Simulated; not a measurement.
# Site preference of C in place of N in random wurtzite alloy of AlN and GaN (72 atoms): runs compared

Aim: make C in place of N at several sites of random wurtzite alloy of AlN and GaN (72 atoms), relax each, and compare their energies.

Computed with an electronic-structure code: Kohn-Sham DFT, LDA, PAW (set soft_2), plane waves.

### Step 1. The cell as built

The cell holds 72 atoms: 27 Ga, 36 N and 9 Al. Cell: a = 9.509 Å, b = 9.509 Å, c = 10.268 Å, α = 90.0°, β = 90.0°, γ = 120.0°. It derives from AlN (wurtzite) and GaN, repeated 3×3×2. Wurtzite AlN, 3 x 3 x 2 conventional cells, 27 of 36 Al sites given to Ga at random (x = 0.750), lattice by Vegard's rule (a = 3.17 Å, c = 5.134 Å); not relaxed, displaced by a Gaussian of 0.02 Å.

What the set-up can't give: Sampling is at Γ alone, for a cell whose shortest periodic width is 8 Å.

### Step 2. The reference run

The reference is a single point at the end of the relaxation.

Every defect cell starts from the geometry of this run and is relaxed in the fixed cell.

Its input, with most atom lines left out:

```yaml
crystal:
  lattice:
    - [9.5094, 0.0, 0.0]
    - [-4.7547, 8.23538, 0.0]
    - [0.0, 0.0, 10.2684]
  atoms:
    - { symbol: Ga, position: [0.00174, 0.00125, 0.00065] }
    - { symbol: "N", position: [0.11103, 0.22307, 0.06596] }
    - { symbol: Al, position: [0.11245, 0.22293, 0.25084] }
    - { symbol: "N", position: [0.00516, 0.00306, 0.30785] }
    - { symbol: Ga, position: [0.00116, 0.00153, 0.49884] }
    - { symbol: "N", position: [0.11196, 0.2229, 0.56539] }
    - { symbol: Al, position: [0.11168, 0.22351, 0.75085] }
    [... atom lines 8 to 72 left out ...]
kpoints:
  mp_grid: { grid: [1, 1, 1] }
hamiltonian:
  xc: lda
scf:
  occupations: { method: gaussian, width: 0.05 }
output:
  forces: true
  stress: true
  populations: true
  dos:
    method: { smearing: { sigma: 0.15 } }
    de: 0.1
    projected: { site_lists: { Al: [Al], Ga: [Ga], "N": ["N"] } }
  eigenvalues: true
  write_density: true
  write_potential: true
  volumetric_format: npy
  elf: true
```

| Property | Result |
| --- | --- |
| free energy per atom | -1641.9392 eV/atom |
| r.m.s. force component | 0.01033 eV/Å |
| pressure | -5.547 GPa |

Filled and empty levels are parted by 2.41 eV at Γ alone; the mesh holds the band edges only if they fold onto it, so the gap at this level can be narrower or closed, while local or semilocal functionals tend to narrow gaps against experiment.

### Step 3. The runs

Each row is one run, on 4 threads of Intel Xeon Platinum 8223CL at 3.00GHz (Skylake/Cascade Lake), shared host. The free energy is the program's total, comparable only between runs with the same functional, potentials and atoms.

```csv
run,atoms,outcome,"ionic steps, all passes",free energy (eV),time,host memory (GiB)
Single point at the start,72,converged,-,-118218.383,4.8 s,1.1
Relaxation,72,converged,4,-118219.619,14 s,1.1
Single point at the relaxed geometry,72,converged,-,-118219.619,7.9 s,1.1
"C on a site of N, site N36",72,converged,4,-118084.166,52 s,1.8
"C on a site of N, site N30",72,converged,6,-118085.045,71 s,1.8
"C on a site of N, site N32",72,converged,4,-118084.727,47 s,1.8
"C on a site of N, site N4",72,converged,6,-118084.462,69 s,1.8
"C on a site of N, site N66",72,converged,5,-118085.000,57 s,1.8
"C on a site of N, site N18",72,converged,5,-118084.459,67 s,1.8
```

A closer look about site N30, the cheapest one, after relaxation: 10 atoms, nearest first, numbered in the order of the input, with positions taken from that point.

| atom | x | y | z | distance (Å) | bonds | moment (μB) |
| --- | --- | --- | --- | --- | --- | --- |
| C30 | -0.02 | -0.01 | 0.02 | 0.03 | 4 | 0.23 |
| Ga29 | 0.04 | -1.83 | -0.66 | 1.95 | 4 | 0.01 |
| Ga37 | -1.57 | 0.95 | -0.65 | 1.95 | 4 | 0.01 |
| Ga31 | -0.02 | -0.01 | 1.97 | 1.97 | 4 | 0.00 |
| Ga61 | 1.60 | 0.92 | -0.68 | 1.97 | 4 | 0.02 |
| N6 | -3.17 | 0.01 | 0.05 | 3.17 | 4 | 0.07 |
| N22 | -1.58 | -2.75 | 0.01 | 3.17 | 4 | 0.08 |
| N54 | 3.17 | 0.00 | 0.00 | 3.17 | 4 | 0.07 |
| N62 | 1.59 | 2.75 | 0.00 | 3.17 | 4 | 0.07 |
| Al27 | -0.01 | 0.00 | -3.18 | 3.18 | 4 | 0.00 |

The column of bonds counts only the pairs N-Ga within 2.38 Å, N-Al within 2.33 Å, Ga-C within 2.22 Å; other neighbours, such as metal atoms beside each other in a compound, aren't counted, and periodic images can show an atom twice.

### Step 4. The sites compared

All these cells hold the same atoms, so their energies can be compared with no chemical potential.

```csv
site,neighbours,mean distance (Å),atoms within 6 Å,energy over the best site (eV),before relaxation (eV),gain on relaxing (eV),moment (μB)
N30,Ga4,1.95,80,0.00,0.00,0.09,1.0
N66,Ga4,1.94,77,0.05,0.04,0.09,1.0
N32,AlGa3,1.94,81,0.32,0.31,0.08,1.0
N4,Al2Ga2,1.93,79,0.58,0.63,0.14,1.0
N18,Al2Ga2,1.93,78,0.59,0.62,0.12,1.0
N36,Al3Ga,1.92,82,0.88,0.92,0.13,1.0
```

Neighbours are those of the relaxed host within 2.38 Å (N-Ga), 2.33 Å (N-Al); other pairs aren't counted.

### Step 5. Outcome

The cheapest site is N30 (4 neighbours, Ga4); the dearest, N36 (4 neighbours, Al3Ga), costs 0.88 eV more. The make-up of the first shell tracks the energy: each Ga neighbour changes it by about -0.28 eV, over 4 kinds of shell. Sites with the same first shell differ by up to 0.05 eV, from their geometry, farther neighbours or both. Relaxation gains 0.080 to 0.14 eV and leaves the best site the same.

**Limits.** Defects are neutral and interact with their images. The reference ran with gaussian smearing of 0.05 eV, but 6 of the 6 defect cells with fermi-dirac smearing of 0.025 eV, spin polarised. In the spin-polarised runs the search for a state of lower energy was switched off. Only 6 of the 36 N sites were tried; unless symmetry makes the others alike to these, a cheaper one may exist. A local or local or semilocal functional tends to spread out the unpaired spin of such defects. The host structure and its lattice constant were typed by rule, without a check against the phase diagram. The pressure of -5.5 GPa shows the cell to be stretched for this functional.

The DFT runs together took 6.5 min of wall time.

[Logs are printed without paths, hosts, clocks, repeated set-up lines and the standing remarks that a program may print on its own settings, such as how far it seeks lower states.]

[Hosts, paths, dates, database ids (printed as entryN), source tags and the programs' standing remarks are cut or masked in the printed files.]
